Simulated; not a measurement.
# NaGeCl3 (model cell, started as cubic perovskite with Ge in the octahedra): a soft mode frozen in, part 2 of 2

Wanted: the energy along a soft mode of NaGeCl3 (model cell, started as cubic perovskite with Ge in the octahedra) and the structure at the end.

DFT PBEsol, scalar-relativistic, plane waves, PAW; PAW set soft_1.

So far, highest frequency on the path or at a solved wavevector (cm⁻¹): step 2 (response at finite wavevector) 269. Also lowest frequency on the path (cm⁻¹): step 2 -89.5.

The structure was built from a prototype and need not be the compound's stable phase.

### 6. Relaxing from the distorted cell

Starting from the lowest point found, all atoms and the cell are let go, so that strain and other modes of the same symmetry can join in.

input.yaml reads:

```yaml
crystal:
  lattice:
    - [5.1274103071, 5.1274103071, 0.0]
    - [5.1274103071, 0.0, 5.1274103071]
    - [5.1274103071, 0.0, -5.1274103071]
  atoms:
    - { symbol: Na, position: [-0.0675604527, 0.5337802263, 0.601340679] }
    - { symbol: Na, position: [0.0675604527, -0.0337802263, 0.898659321] }
    - { symbol: Ge, position: [0.5, 0.25, 0.75] }
    - { symbol: Ge, position: [0.5, 0.75, 0.25] }
    - { symbol: Cl, position: [0.5126957901, -0.0126957901, 0.9873042099] }
    - { symbol: Cl, position: [0.4873042099, 0.5126957901, 0.5126957901] }
    - { symbol: Cl, position: [0.0, 0.5, -0.0126957901] }
    - { symbol: Cl, position: [0.0, 0.0, 0.5126957901] }
    - { symbol: Cl, position: [0.4873042099, 0.0, 0.5126957901] }
    - { symbol: Cl, position: [0.5126957901, 0.5, -0.0126957901] }
kpoints:
  mp_grid: { grid: [10, 10, 10] }
hamiltonian:
  xc: pbesol
  pseudopotentials: { kind: paw, paw: { folder: soft_1 }, xc_functional: pbe }
scf:
  occupations: { method: fixed }
output:
  forces: true
  stress: true
  eigenvalues: true
relax:
  adjacent_minimum: "off"
  f_tol: 0.002
  max_steps: 120
  cell: { stress_tol: 0.03 }
```

The run is started by

```bash
$ dft run input.yaml --threads 8 --pin off --max-ram 16384MiB --backend cpu --events-out ev --progress --plain --runs-dir out
```

Numbers of over 12 decimals in the logs are rounded to 6 here.

The program printed:

```text
[...]
Crystal: 10 atoms, lattice volume = 269.603 Å³
Basis set: ecut = 420 eV, 5209 PW (Γ), exchange–correlation on 100×100×100 points (8 copies of the dense FFT grid, shifted against one another)
Bands: 54, of which v1, the nominal top of the filled ones, is band 44 counted from 1 (43 counted from 0)
Symmetry: 12 space group operations
[...]
k-points: 116 of 1000
[...]
SCF iter   1: F=—  HF=-17837.465413 eV  |F-HF|=—  |Δ(HF+E_count)|=         —  Δρ=5.08e-2  dr2=6.47e0  ethr=3.10e-3  ⟨swp⟩=5.0  Hψ=22228  notcnv=0  defer=828
[...]
SCF iter  11: F=-17834.502111 eV  HF=-17834.502111 eV  |F-HF|=2.39e-8  |Δ(HF+E_count)|=   1.06e-7  Δρ=1.64e-6  dr2=1.81e-8  ethr=1.14e-10  ⟨swp⟩=17.4  Hψ=37589  notcnv=0
SCF 1 converged in 11 iterations: F = -17834.502111 eV  dr2 = 1.81e-8
[...]
relax step   1: F+E_penalty+E_count = -17834.50211119 eV  Δ(F+E_penalty+E_count) = +0.000e0 eV  max|allowed force component| = 1.190e-1 eV/Å  Δτ_max = 0.0000 Å  P = +0.398 GPa  Ω = 269.603 Å³  (11 SCF iters, dr2 threshold 1.00e-7 eV, accepted)
Crystal: 10 atoms, lattice volume = 274.456 Å³
Basis set: ecut = 420 eV, 5319 PW (Γ), exchange–correlation on 100×100×100 points (8 copies of the dense FFT grid, shifted against one another)
[...]
iter 1 solved again at ethr=1.53e-4 eV; its pass at ethr=3.10e-3 eV (dr2=1.35e-1 eV) is discarded
[...]
SCF iter   7: F=-17834.549747 eV  HF=-17834.549746 eV  |F-HF|=7.19e-7  |Δ(HF+E_count)|=   8.66e-6  Δρ=1.07e-5  dr2=5.54e-7  ethr=1.01e-9  ⟨swp⟩=15.1  Hψ=39768  notcnv=0
SCF 2 converged in 7 iterations: F = -17834.549747 eV  dr2 = 5.54e-7
relax step   2: F+E_penalty+E_count = -17834.54974704 eV  Δ(F+E_penalty+E_count) = -4.764e-2 eV  max|allowed force component| = 1.086e-1 eV/Å  Δτ_max = 0.1241 Å  P = -0.071 GPa  Ω = 274.456 Å³  energy of the carried Pulay correction = -2.759e-4 eV  (7 SCF iters, dr2 threshold 8.85e-7 eV, accepted)
Crystal: 10 atoms, lattice volume = 277.453 Å³
Basis set: ecut = 420 eV, 5397 PW (Γ), exchange–correlation on 100×100×100 points (8 copies of the dense FFT grid, shifted against one another)
[...]
SCF iter   7: F=-17834.618474 eV  HF=-17834.618474 eV  |F-HF|=1.83e-8  |Δ(HF+E_count)|=   5.73e-6  Δρ=1.09e-5  dr2=5.08e-7  ethr=8.37e-10  ⟨swp⟩=14.3  Hψ=40650  notcnv=0
SCF 3 converged in 7 iterations: F = -17834.618474 eV  dr2 = 5.08e-7
relax step   3: F+E_penalty+E_count = -17834.61847395 eV  Δ(F+E_penalty+E_count) = -6.873e-2 eV  max|allowed force component| = 4.178e-2 eV/Å  Δτ_max = 0.1951 Å  P = +0.043 GPa  Ω = 277.453 Å³  energy of the carried Pulay correction = -4.438e-4 eV  (7 SCF iters, dr2 threshold 7.37e-7 eV, accepted)
[...]
relax step   4: F+E_penalty+E_count = -17834.62019875 eV  Δ(F+E_penalty+E_count) = -1.725e-3 eV  max|allowed force component| = 4.130e-2 eV/Å  Δτ_max = 0.1302 Å  P = +0.125 GPa  Ω = 279.816 Å³  energy of the carried Pulay correction = -5.749e-4 eV  (9 SCF iters, dr2 threshold 1.09e-7 eV, accepted)
[...]
relax step   5: F+E_penalty+E_count = -17834.62467128 eV  Δ(F+E_penalty+E_count) = -4.473e-3 eV  max|allowed force component| = 1.164e-2 eV/Å  Δτ_max = 0.0494 Å  P = -0.006 GPa  Ω = 279.604 Å³  energy of the carried Pulay correction = -5.632e-4 eV  (7 SCF iters, dr2 threshold 1.07e-7 eV, accepted)
[...]
relax step   6: F+E_penalty+E_count = -17834.62477269 eV  Δ(F+E_penalty+E_count) = -1.014e-4 eV  max|allowed force component| = 2.760e-3 eV/Å  Δτ_max = 0.0047 Å  P = -0.002 GPa  Ω = 279.535 Å³  energy of the carried Pulay correction = -5.594e-4 eV  (7 SCF iters, dr2 threshold 8.47e-9 eV, accepted)
[...]
relax step   7: F+E_penalty+E_count = -17834.62478493 eV  Δ(F+E_penalty+E_count) = -1.224e-5 eV  max|allowed force component| = 7.728e-5 eV/Å  Δτ_max = 0.0014 Å  P = +0.000 GPa  Ω = 279.522 Å³  energy of the carried Pulay correction = -5.587e-4 eV  (7 SCF iters, dr2 threshold 4.76e-10 eV, accepted)
[...]
SCF iter   6: F=-17834.625398 eV  HF=-17834.625398 eV  |F-HF|=2.15e-10  |Δ(HF+E_count)|=   1.76e-9  Δρ=6.52e-8  dr2=2.12e-11  ethr=1.00e-12  ⟨swp⟩=16.9  Hψ=40373  notcnv=0
SCF 8 converged in 6 iterations: F = -17834.625398 eV  dr2 = 2.12e-11
relax step   8: F+E_penalty+E_count = -17834.62539830 eV  Δ(F+E_penalty+E_count) = -6.134e-4 eV  max|allowed force component| = 1.049e-4 eV/Å  Δτ_max = 0.0000 Å  P = +0.000 GPa  Ω = 279.522 Å³  stress off target by 1.42e-3 GPa  SCF on the basis re-selected at this cell (its energy is not comparable with the rows above)  (6 SCF iters)
basis re-selected at this cell: Δ(F+E_penalty+E_count) = -6.134e-4 eV, ΔP = +0.000 GPa vs the last step (what re-selecting the basis moved, of the pressure what is left beyond the Pulay correction that the steps carried, after the strain that the cell walked since its last selection, with what the two solves' SCF thresholds leave and, on support functions, any second-order correction that the steps lacked; it is no m [...]
SCF converged after 6 iterations
Free energy (F): -17834.625398 eV
[...]
Internal energy: -17834.625398 eV  (E = F + TS)
E sigma→0 (E₀):  -17834.625398 eV
Fermi energy:    3.644576 eV
[...]
--- Forces (eV/Å), atoms counted from 1 ---
  atom   1  Na     0.00010492    -0.00010492    -0.00010492
  atom   2  Na    -0.00010492     0.00010492     0.00010492
  atom   3  Ge     0.00000000     0.00000000     0.00000000
  atom   4  Ge    -0.00000000     0.00000000     0.00000000
  atom   5  Cl     0.00006498    -0.00006498    -0.00001443
  atom   6  Cl    -0.00006498     0.00006498     0.00001443
  atom   7  Cl     0.00006498    -0.00001443    -0.00006498
  atom   8  Cl    -0.00006498     0.00001443     0.00006498
  atom   9  Cl    -0.00001443     0.00006498     0.00006498
  atom  10  Cl     0.00001443    -0.00006498    -0.00006498
  max |Σ_I F_I| component: 2.53e-18 eV/Å
--- Stress (GPa, compression-positive) ---
        0.000413      -0.000502      -0.000502
       -0.000502       0.000413       0.000502
       -0.000502       0.000502       0.000413
  P = ⅓ Tr σ = 0.0004 GPa (0.004 kbar)
--- Band table (eV; the first three rows and the last of 116) ---
  k-point 0: bands = [... 40 lower, 0.8089, 0.8089, 0.9310, 3.6446, 4.3427, 4.3427, 4.3821, 5.5404, ... 6 higher]
  k-point 1: bands = [... 40 lower, 0.7818, 0.7818, 0.9179, 3.2712, 4.4751, 4.4751, 4.7504, 5.6090, ... 6 higher]
  k-point 2: bands = [... 40 lower, 0.7205, 0.7205, 0.8807, 2.6784, 4.8372, 4.8372, 5.3276, 5.8034, ... 6 higher]
  k-point 115: bands = [... 40 lower, 0.5588, 0.5638, 1.6120, 1.7812, 5.1147, 5.4021, 6.7422, 6.9422, ... 6 higher]
--- Relaxed structure (7 steps of the walk, 7 accepted, 1 SCFs on fresh bases) ---
  F+E_penalty+E_count = -17834.62539830 eV   max|allowed force component| = 1.049e-4 eV/Å   (the final SCF, on the basis selected at the relaxed cell)
  cell:  # Å, volume = 279.5219 Å³
    - [5.116019, 5.116019, 0.0]
    - [5.116019, 0.0, 5.116019]
    - [5.265178, -0.149160, -5.265178]
  atoms:
    - { symbol: Na, position: [-0.112237, 0.556119, 0.668356] }
    - { symbol: Na, position: [0.112237, -0.056119, 0.831644] }
    - { symbol: Ge, position: [0.5, 0.250000, 0.75] }
    - { symbol: Ge, position: [0.5, 0.75, 0.250000] }
    - { symbol: Cl, position: [0.513899, -0.013668, 0.985871] }
    - { symbol: Cl, position: [0.486101, 0.513668, 0.514129] }
    - { symbol: Cl, position: [0.000460652, 0.499770, -0.014129] }
    - { symbol: Cl, position: [-0.000460652, 0.000230326, 0.514129] }
    - { symbol: Cl, position: [0.486101, 0.000230326, 0.514129] }
    - { symbol: Cl, position: [0.513899, 0.499770, -0.014129] }
```

Elapsed: 2 min, on 8 threads of Arm Neoverse V1, shared host; peak memory 1.8 GiB.

Relaxation path:

```tsv
step	energy less that of the first step (eV)	largest force component (eV/Å)	pressure (GPa)	volume (Å³)
1	0.0000	0.1190	0.40	269.60
2	-0.0476	0.1086	-0.07	274.46
3	-0.1164	0.0418	0.04	277.45
4	-0.1181	0.0413	0.13	279.82
5	-0.1226	0.0116	-0.01	279.60
6	-0.1227	0.0028	0.00	279.54
7	-0.1227	0.0001	0.00	279.52
8*	-0.1233	0.0001	0.00	279.52
```

Relaxation steps marked * repeat the geometry before them on a plane-wave basis chosen anew for their cell, so energy and pressure can jump there.

The run keeps the 12 symmetry operations that it works with, so distortions that break them were not tested.

```tsv
conventional cell, symmetrised	before	after	change
a (Å)	7.251	7.235	-0.2 %
b (Å)	7.251	7.235	-0.2 %
c (Å)	17.762	18.497	+4.1 %
volume (Å³/atom)	26.96	27.95	+3.7 %
```

The atoms that moved most (Å, as changes of fractional coordinates times the final cell):

```tsv
atom	dx	dy	dz	length
Na1	0.239	-0.239	-0.239	0.413
Na2	-0.239	0.239	0.239	0.413
Cl7	-0.006	0.003	0.006	0.009
Cl10	-0.003	0.006	0.006	0.009
Cl9	0.003	-0.006	-0.006	0.009
Cl8	0.006	-0.003	-0.006	0.009
Cl6	0.006	-0.006	-0.003	0.009
Cl5	-0.006	0.006	0.003	0.009
```

Numbers from this step:

| Item | Value |
| --- | --- |
| pressure | 4.13e-4 GPa |
| gap on the k-mesh | 0.6981 eV |
| volume per atom | 27.95 Å³ |

The distorted start has space group R-3m; the relaxation ends in R-3m.

### 7. The new phase in its own primitive cell

The relaxed structure is symmetrised, reduced to its primitive cell and relaxed tightly, as its phonons need.

input.yaml reads:

```yaml
crystal:
  lattice:
    - [3.617571465, 2.0886058592, 6.1658216839]
    - [-3.617571465, 2.0886058592, 6.1658216839]
    - [0.0, -4.1772117183, 6.1658216839]
  atoms:
    - { symbol: Na, position: [0.1938813094, 0.1938813094, 0.1938813094] }
    - { symbol: Na, position: [0.8061186906, 0.8061186906, 0.8061186906] }
    - { symbol: Ge, position: [0.5, 0.5, 0.5] }
    - { symbol: Ge, position: [0.0, 0.0, 0.0] }
    - { symbol: Cl, position: [0.2502303262, 0.7636684132, 0.2502303262] }
    - { symbol: Cl, position: [0.7497696738, 0.2363315868, 0.7497696738] }
    - { symbol: Cl, position: [0.2502303262, 0.2502303262, 0.7636684132] }
    - { symbol: Cl, position: [0.7497696738, 0.7497696738, 0.2363315868] }
    - { symbol: Cl, position: [0.2363315868, 0.7497696738, 0.7497696738] }
    - { symbol: Cl, position: [0.7636684132, 0.2502303262, 0.2502303262] }
kpoints:
  mp_grid: { grid: [9, 9, 9] }
hamiltonian:
  xc: pbesol
  pseudopotentials: { kind: paw, paw: { folder: soft_1 }, xc_functional: pbe }
scf:
  occupations: { method: fixed }
output:
  forces: true
  stress: true
  eigenvalues: true
relax:
  adjacent_minimum: "off"
  f_tol: 0.001
  max_steps: 60
  cell: { stress_tol: 0.01 }
```

The program printed:

```text
[...]
Crystal: 10 atoms, lattice volume = 279.522 Å³
Basis set: ecut = 420 eV, 5469 PW (Γ), exchange–correlation on 100×100×100 points (8 copies of the dense FFT grid, shifted against one another)
Bands: 54, of which v1, the nominal top of the filled ones, is band 44 counted from 1 (43 counted from 0)
Symmetry: 12 space group operations
[...]
k-points: 85 of 729
[...]
- { symbol: Ge, position: [0.500000, 0.500000, 0.5] }
    - { symbol: Ge, position: [0.0, 0.0, 0.0] }
    - { symbol: Cl, position: [0.250230, 0.763668, 0.250230] }
    - { symbol: Cl, position: [0.749770, 0.2363315868, 0.7497696738] }
    - { symbol: Cl, position: [0.250230, 0.250230, 0.7636684132] }
    - { symbol: Cl, position: [0.749770, 0.749770, 0.236332] }
    - { symbol: Cl, position: [0.2363315868, 0.749770, 0.7497696738] }
    - { symbol: Cl, position: [0.763668, 0.250230, 0.250230] }
[key lines of the parts left out:]
SCF converged after 7 iterations
Free energy (F): -17834.625375 eV
Fermi energy:    3.644578 eV
P = ⅓ Tr σ = 0.0007 GPa (0.007 kbar)
```

Run time: 26 s. Hardware: 8 threads; peak memory 1.6 GiB; 3.3 min of CPU time.

Little changed from the start: no atom moved by 0.005 Å and no cell edge by 0.1 %.

This step gave:

```
pressure           : 6.79e-4 GPa
direct gap on mesh : 0.6981 eV
```

The largest force component left is 0.18 meV/Å and the pressure is 0.001 GPa, within the tolerances set. The cell now holds 27.95 Å³/atom.

### 8. Outcome

```json
{
  "unstable mode of the parent": "q = (-0.5, -0.5, -0.5), 84i cm⁻¹",
  "depth at the lowest point sampled": "18.5 meV/atom",
  "largest atomic shift at that point": "0.6 Å",
  "space group reached (within 0.01 Å)": "R-3m",
  "energy gained over the parent (first relaxation, on the mesh of the frozen mode)": "30.8 meV/atom",
  "volume per atom, phase reached": "28.0 Å³",
  "gap on the k-mesh, phase reached": "0.698 eV"
}
```

Along this mode the structure falls into R-3m, 30.8 meV/atom below the parent. At the parent's cell the well is 18.47 meV/atom deep on the steps tried, with its lowest point at a shift of 0.6 Å. That is the last step tried, so the steps alone don't bracket the bottom of the well. Relaxing atoms and cell changes the gain by +12.33 meV/atom against the lowest step (energies at zero smearing). The modes of the phase reached were not computed on this path. Of the 6 patterns followed to their end from this parent, this one ends 57.4 meV/atom above the lowest, Imma. Each path keeps the symmetry of its pattern, so a lower phase may lie along a pattern not tried. The PAW files were made for PBE and serve the other functionals too. The starting cell was built on a prototype and not taken from a measurement, so the phase need not exist.

[Logs are printed without paths, hosts, clocks, repeated set-up lines and the standing remarks that a program may print on its own settings, such as how far it seeks lower states.]

[Hosts, paths, dates, database ids (printed as entryN), source tags and the programs' standing remarks are cut or masked in the printed files.]
